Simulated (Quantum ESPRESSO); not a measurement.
# Band extrema and thermoelectric coefficients of Ba2SO (invented, CuAu-ordered zincblende type)

How do electrons and holes move in Ba2SO (invented, CuAu-ordered zincblende type)? Find the band edges, their curvature and the transport coefficients against doping.

Calculated with Quantum ESPRESSO 7.5; DFT PBE, scalar-relativistic, plane waves, GBRV ultrasoft pseudopotentials.

### Step 1. The starting structure

Symmetry: P-4m2, No. 115, tetragonal system. The conventional cell has a = 4.825 Å, b = 4.825 Å, c = 6.824 Å, α = 90.00°, β = 90.00°, γ = 90.00°. O has 4 Ba at 2.95 Å nearest. Nearest to S lie 4 Ba at 2.95 Å. Nearest to Ba lie 2 O at 2.95 Å and 2 S at 2.95 Å. Farther neighbours and most contacts between anions are not listed.

### Step 2. A first look on a coarse mesh

A cheap first run: it tells metal from semiconductor and sets the mesh and the occupations of what follows.

probe.in reads:

```
&control
   calculation = 'scf'
   prefix = 'x'
   outdir = './tmp'
   pseudo_dir = './pseudo'
   tprnfor = .true.
   tstress = .true.
   verbosity = 'high'
/
&system
   ibrav = 0
   nat = 4
   ntyp = 3
   ecutwfc = 45.0
   ecutrho = 270.0
   occupations = 'smearing'
   smearing = 'gaussian'
   degauss = 0.01
/
&electrons
   conv_thr = 1.0d-07
   mixing_beta = 0.7
   electron_maxstep = 100
/
ATOMIC_SPECIES
 O      15.9990  O.upf
 S      32.0600  S.upf
 Ba    137.3270  Ba.upf
CELL_PARAMETERS angstrom
     4.825490000    0.000000000    0.000000000
     0.000000000    4.825490000    0.000000000
     0.000000000    0.000000000    6.824280000
ATOMIC_POSITIONS crystal
 O      0.000000000   0.000000000   0.000000000
 S      0.500000000   0.500000000   0.500000000
 Ba     0.000000000   0.500000000   0.250000000
 Ba     0.500000000   0.000000000   0.750000000
K_POINTS automatic
 4 4 4 0 0 0
```

The run is started by

```console
> OMP_NUM_THREADS=1 mpirun -n 4 pw.x -nk 4 -in probe.in > probe.out
```

The log of the run:

```text
Program PWSCF v.7.5

     This program is part of the open-source Quantum ESPRESSO suite
     for quantum simulation of materials; please cite
         "P. Giannozzi et al., J. Phys.:Condens. Matter 21 395502 (2009);
         "P. Giannozzi et al., J. Phys.:Condens. Matter 29 465901 (2017);
         "P. Giannozzi et al., J. Chem. Phys. 152 154105 (2020);
     in publications or presentations arising from this work. More details at

     Message from routine setup:
     using ibrav=0 with symmetry is DISCOURAGED, use correct ibrav instead

     G-vector sticks info
     --------------------
     sticks:   dense  smooth     PW     G-vecs:    dense   smooth      PW
     Sum        1781    1201    349                80207    43935    6921

     Using Slab Decomposition

     bravais-lattice index     =            0
     lattice parameter (alat)  =       9.1189  a.u.
     unit-cell volume          =    1072.3493 (a.u.)^3
     number of atoms/cell      =            4
     number of atomic types    =            3
     number of electrons       =        32.00
     number of Kohn-Sham states=           20
     kinetic-energy cutoff     =      45.0000  Ry
     charge density cutoff     =     270.0000  Ry
     scf convergence threshold =      1.0E-07
     mixing beta               =       0.7000
     number of iterations used =            8  plain     mixing
     Exchange-correlation= SLA  PW   PBE  PBE
                           (   1   4   3   4   0   0   0)

     celldm(1)=   9.118855  celldm(2)=   0.000000  celldm(3)=   0.000000
     celldm(4)=   0.000000  celldm(5)=   0.000000  celldm(6)=   0.000000

     crystal axes: (cart. coord. in units of alat)
               a(1) = (   1.000000   0.000000   0.000000 )
               a(2) = (   0.000000   1.000000   0.000000 )
               a(3) = (   0.000000   0.000000   1.414215 )

     reciprocal axes: (cart. coord. in units 2 pi/alat)
               b(1) = (  1.000000  0.000000  0.000000 )
               b(2) = (  0.000000  1.000000  0.000000 )
               b(3) = (  0.000000  0.000000  0.707106 )

     PseudoPot. # 1 for O  read from file:
     ./pseudo/O.upf
     Pseudo is Ultrasoft + core correction, Zval =  6.0
     Using radial grid of  737 points,  5 beta functions with:
                l(1) =   0
                l(2) =   0
                l(3) =   1
                l(4) =   1
                l(5) =   2
     Q(r) pseudized with  8 coefficients,  rinner =    0.900   0.900   0.900
                                                       0.900   0.900

     PseudoPot. # 2 for S  read from file:
     ./pseudo/S.upf
     Pseudo is Ultrasoft + core correction, Zval =  6.0
     Using radial grid of  907 points,  6 beta functions with:
                l(1) =   0
                l(2) =   0
                l(3) =   1
                l(4) =   1
                l(5) =   2
                l(6) =   2
     Q(r) pseudized with  8 coefficients,  rinner =    1.300   1.300   1.300
                                                       1.300   1.300

     PseudoPot. # 3 for Ba read from file:
     ./pseudo/Ba.upf
     Pseudo is Ultrasoft + core correction, Zval = 10.0
     Using radial grid of  907 points,  7 beta functions with:
                l(1) =   0
                l(2) =   0
                l(3) =   1
                l(4) =   1
                l(5) =   2
                l(6) =   2
                l(7) =   3
     Q(r) pseudized with  6 coefficients,  rinner =    1.700   1.700   1.700
                                                       1.700   1.700   1.700
                                                       1.700

     atomic species   valence    mass     pseudopotential
     O                 6.00    15.99900     O ( 1.00)
     S                 6.00    32.06000     S ( 1.00)
     Ba               10.00   137.32700     Ba( 1.00)

      8 Sym. Ops. (no inversion) found

                                    s                        frac. trans.

      isym =  1     identity

 cryst.   s( 1) = (     1          0          0      )
                  (     0          1          0      )
                  (     0          0          1      )

 cart.    s( 1) = (  1.0000000  0.0000000  0.0000000 )
                  (  0.0000000  1.0000000  0.0000000 )
                  (  0.0000000  0.0000000  1.0000000 )

      isym =  2     180 deg rotation - cart. axis [0,0,1]

 cryst.   s( 2) = (    -1          0          0      )
                  (     0         -1          0      )
                  (     0          0          1      )

 cart.    s( 2) = ( -1.0000000  0.0000000  0.0000000 )
                  (  0.0000000 -1.0000000  0.0000000 )
                  (  0.0000000  0.0000000  1.0000000 )

      isym =  3     180 deg rotation - cart. axis [1,1,0]

 cryst.   s( 3) = (     0          1          0      )
                  (     1          0          0      )
                  (     0          0         -1      )

 cart.    s( 3) = (  0.0000000  1.0000000  0.0000000 )
                  (  1.0000000  0.0000000  0.0000000 )
                  (  0.0000000  0.0000000 -1.0000000 )

      isym =  4     180 deg rotation - cart. axis [1,-1,0]

 cryst.   s( 4) = (     0         -1          0      )
                  (    -1          0          0      )
                  (     0          0         -1      )

 cart.    s( 4) = (  0.0000000 -1.0000000  0.0000000 )
                  ( -1.0000000  0.0000000  0.0000000 )
                  (  0.0000000  0.0000000 -1.0000000 )

      isym =  5     inv. 180 deg rotation - cart. axis [0,1,0]

 cryst.   s( 5) = (     1          0          0      )
[...]
cart.    s( 5) = (  1.0000000  0.0000000  0.0000000 )
[...]
isym =  6     inv. 180 deg rotation - cart. axis [1,0,0]

 cryst.   s( 6) = (    -1          0          0      )
[...]
cart.    s( 6) = ( -1.0000000  0.0000000  0.0000000 )
[...]
isym =  7     inv.  90 deg rotation - cart. axis [0,0,-1]

 cryst.   s( 7) = (     0          1          0      )
                  (    -1          0          0      )
                  (     0          0         -1      )

 cart.    s( 7) = (  0.0000000 -1.0000000  0.0000000 )
                  (  1.0000000  0.0000000  0.0000000 )
                  (  0.0000000  0.0000000 -1.0000000 )

      isym =  8     inv.  90 deg rotation - cart. axis [0,0,1]

 cryst.   s( 8) = (     0         -1          0      )
                  (     1          0          0      )
                  (     0          0         -1      )

 cart.    s( 8) = (  0.0000000  1.0000000  0.0000000 )
[...]
k = 0.0000-0.5000 0.1768 (  5482 PWs)   bands (ev):

[...]
7.2034   7.2529   8.0559   8.2616

     occupation numbers
[...]
0.0000   0.0000   0.0000   0.0000

          k = 0.0000-0.5000-0.3536 (  5528 PWs)   bands (ev):

[...]
occupation numbers
[...]
k = 0.2500 0.2500 0.0000 (  5446 PWs)   bands (ev):

[...]
occupation numbers
[...]
k = 0.2500 0.2500 0.1768 (  5475 PWs)   bands (ev):

[...]
occupation numbers
[...]
k = 0.2500 0.2500-0.3536 (  5484 PWs)   bands (ev):

[...]
occupation numbers
[...]
k = 0.2500-0.5000 0.0000 (  5438 PWs)   bands (ev):

[...]
occupation numbers
[...]
k = 0.2500-0.5000 0.1768 (  5440 PWs)   bands (ev):

[...]
occupation numbers
[...]
k = 0.2500-0.5000-0.3536 (  5448 PWs)   bands (ev):

[...]
6.9271   7.0577   7.7126   8.0408

     occupation numbers
[...]
0.0000   0.0000   0.0000   0.0000

          k =-0.5000-0.5000 0.0000 (  5524 PWs)   bands (ev):

[...]
6.5556   6.9332   7.6131   7.6131

     occupation numbers
[...]
0.0000   0.0000   0.0000   0.0000

          k =-0.5000-0.5000 0.1768 (  5460 PWs)   bands (ev):

   -22.8115 -22.8115 -10.6002  -9.0896  -8.2295  -8.0846  -8.0846  -8.0033
    -7.7086  -5.9077   2.2043   2.2043   2.9520   3.6590   3.6590   3.9074
     6.5774   6.9096   7.5519   7.5519

     occupation numbers
     1.0000   1.0000   1.0000   1.0000   1.0000   1.0000   1.0000   1.0000
     1.0000   1.0000   1.0000   1.0000   1.0000   1.0000   1.0000   1.0000
     0.0000   0.0000   0.0000   0.0000

          k =-0.5000-0.5000-0.3536 (  5480 PWs)   bands (ev):

   -22.8115 -22.8115 -10.5984  -9.0731  -8.2582  -8.0861  -8.0861  -8.0343
    -7.6785  -5.8924   2.2960   2.2960   2.9557   3.5726   3.5726   3.9077
     6.6003   6.8864   7.4871   7.4871

     occupation numbers
     1.0000   1.0000   1.0000   1.0000   1.0000   1.0000   1.0000   1.0000
     1.0000   1.0000   1.0000   1.0000   1.0000   1.0000   1.0000   1.0000
     0.0000   0.0000   0.0000   0.0000

     the Fermi energy is     4.5931 ev

!    total energy              =    -197.37098645 Ry
     estimated scf accuracy    <       0.00000005 Ry
     smearing contrib. (-TS)   =      -0.00000000 Ry
     internal energy E=F+TS    =    -197.37098645 Ry

     The total energy is F=E-TS. E is the sum of the following terms:
     one-electron contribution =     -52.06784398 Ry
     hartree contribution      =      37.49397096 Ry
     xc contribution           =     -71.16980340 Ry
     ewald contribution        =    -111.62731003 Ry

     convergence has been achieved in  12 iterations

     negative rho (up, down):  1.735E-01 0.000E+00

     Forces acting on atoms (cartesian axes, Ry/au):

     atom    1 type  1   force =     0.00000000    0.00000000    0.00000000
     atom    2 type  2   force =     0.00000000    0.00000000    0.00000000
     atom    3 type  3   force =     0.00000000    0.00000000   -0.06905227
     atom    4 type  3   force =     0.00000000    0.00000000    0.06905227
     The non-local contrib.  to forces
     atom    1 type  1   force =     0.00000000    0.00000000    0.00000000
     atom    2 type  2   force =     0.00000000    0.00000000    0.00000000
     atom    3 type  3   force =     0.00000000    0.00000000   -0.01864311
     atom    4 type  3   force =     0.00000000    0.00000000    0.01864311
     The ionic contribution  to forces
     atom    1 type  1   force =    -0.00000000   -0.00000000   -0.00000000
     atom    2 type  2   force =    -0.00000000   -0.00000000    0.00000000
     atom    3 type  3   force =    -0.00000000   -0.00000000    0.00000000
     atom    4 type  3   force =    -0.00000000   -0.00000000   -0.00000000
     The local contribution  to forces
     atom    1 type  1   force =     0.00000000    0.00000000    0.00000000
     atom    2 type  2   force =     0.00000000    0.00000000    0.00000000
     atom    3 type  3   force =    -0.00000000    0.00000000   -0.05320278
     atom    4 type  3   force =     0.00000000   -0.00000000    0.05320278
     The core correction contribution to forces
[...]
The Hubbard contrib.    to forces
     atom    1 type  1   force =     0.00000000    0.00000000    0.00000000
     atom    2 type  2   force =     0.00000000    0.00000000    0.00000000
     atom    3 type  3   force =     0.00000000    0.00000000    0.00000000
     atom    4 type  3   force =     0.00000000    0.00000000    0.00000000
     The SCF correction term to forces
     atom    1 type  1   force =     0.00000000   -0.00000000    0.00000000
     atom    2 type  2   force =     0.00000000    0.00000000    0.00000000
     atom    3 type  3   force =    -0.00000000   -0.00000000    0.00027493
     atom    4 type  3   force =    -0.00000000    0.00000000   -0.00027493

     Total force =     0.097655     Total SCF correction =     0.000389

     Computing stress (Cartesian axis) and pressure

     negative rho (up, down):  1.735E-01 0.000E+00
          total   stress  (Ry/bohr**3)                   (kbar)     P=      -25.60
  -0.00017407   0.00000000   0.00000000          -25.61        0.00        0.00
   0.00000000  -0.00017407   0.00000000            0.00      -25.61        0.00
   0.00000000   0.00000000  -0.00017384            0.00        0.00      -25.57

     kinetic stress (kbar)   4501.99      0.00      0.00
                                0.00   4501.99      0.00
                                0.00      0.00   4501.92

     local   stress (kbar)   -437.34      0.00      0.00
                                0.00   -437.34     -0.00
                                0.00     -0.00   -436.59

     nonloc. stress (kbar)    982.43      0.00      0.00
                                0.00    982.43      0.00
                                0.00      0.00    982.42

     hartree stress (kbar)   1714.68      0.00      0.00
                                0.00   1714.68      0.00
                                0.00      0.00   1714.06

     exc-cor stress (kbar)   4626.24      0.00      0.00
                                0.00   4626.24      0.00
                                0.00      0.00   4626.22

     corecor stress (kbar)  -6309.26     -0.00     -0.00
                               -0.00  -6309.26      0.00
                               -0.00      0.00  -6309.25

     ewald   stress (kbar)  -5104.35     -0.00      0.00
                               -0.00  -5104.35      0.00
                                0.00      0.00  -5104.35

     hubbard stress (kbar)      0.00      0.00      0.00
                                0.00      0.00      0.00
[...]
DFT-D   stress (kbar)      0.00      0.00      0.00
[...]
XDM     stress (kbar)      0.00      0.00      0.00
[...]
dft-nl  stress (kbar)      0.00      0.00      0.00
                                0.00      0.00      0.00
                                0.00      0.00      0.00

     TS-vdW  stress (kbar)      0.00      0.00      0.00
                                0.00      0.00      0.00
                                0.00      0.00      0.00

     MDB     stress (kbar)      0.00      0.00      0.00
                                0.00      0.00      0.00
                                0.00      0.00      0.00

     3D-RISM stress (kbar)      0.00      0.00      0.00
                                0.00      0.00      0.00
                                0.00      0.00      0.00

     Writing all to output data dir ./tmp/x.save/ :
     XML data file, charge density, pseudopotentials, collected wavefunctions

   JOB DONE.
```

Elapsed: 18 s, on 4 MPI ranks of Arm Neoverse V2, shared host; peak memory 0.24 GiB.

A gap read on the k-mesh alone can miss the band edges.

Numbers from this step:

```yaml
free_energy: -2685.3691 eV
energy_per_atom: -671.3423 eV
volume_per_atom: 39.73 Å³
pressure: -2.560 GPa
gap_on_the_ground_state_mesh: 1.666 eV
```

Force by atom:

```tsv
atom	x (eV/Å)	y (eV/Å)	z (eV/Å)	size
O1	0.00	0.00	0.00	0.00
S2	0.00	0.00	0.00	0.00
Ba3	0.00	0.00	-1.78	1.78
Ba4	0.00	0.00	1.78	1.78
```

The cell starts stretched (-2.6 GPa), and the mesh shows a gap of 1.67 eV.

(Part 1 of 6 ends here.)

[Launcher and loader lines and one remark on files are left out of these logs.]

[Logs are printed without paths, hosts, clocks, repeated set-up lines and the standing remarks that a program may print on its own settings, such as how far it seeks lower states.]

[Hosts, paths, dates, database ids (printed as entryN), source tags and the programs' standing remarks are cut or masked in the printed files.]
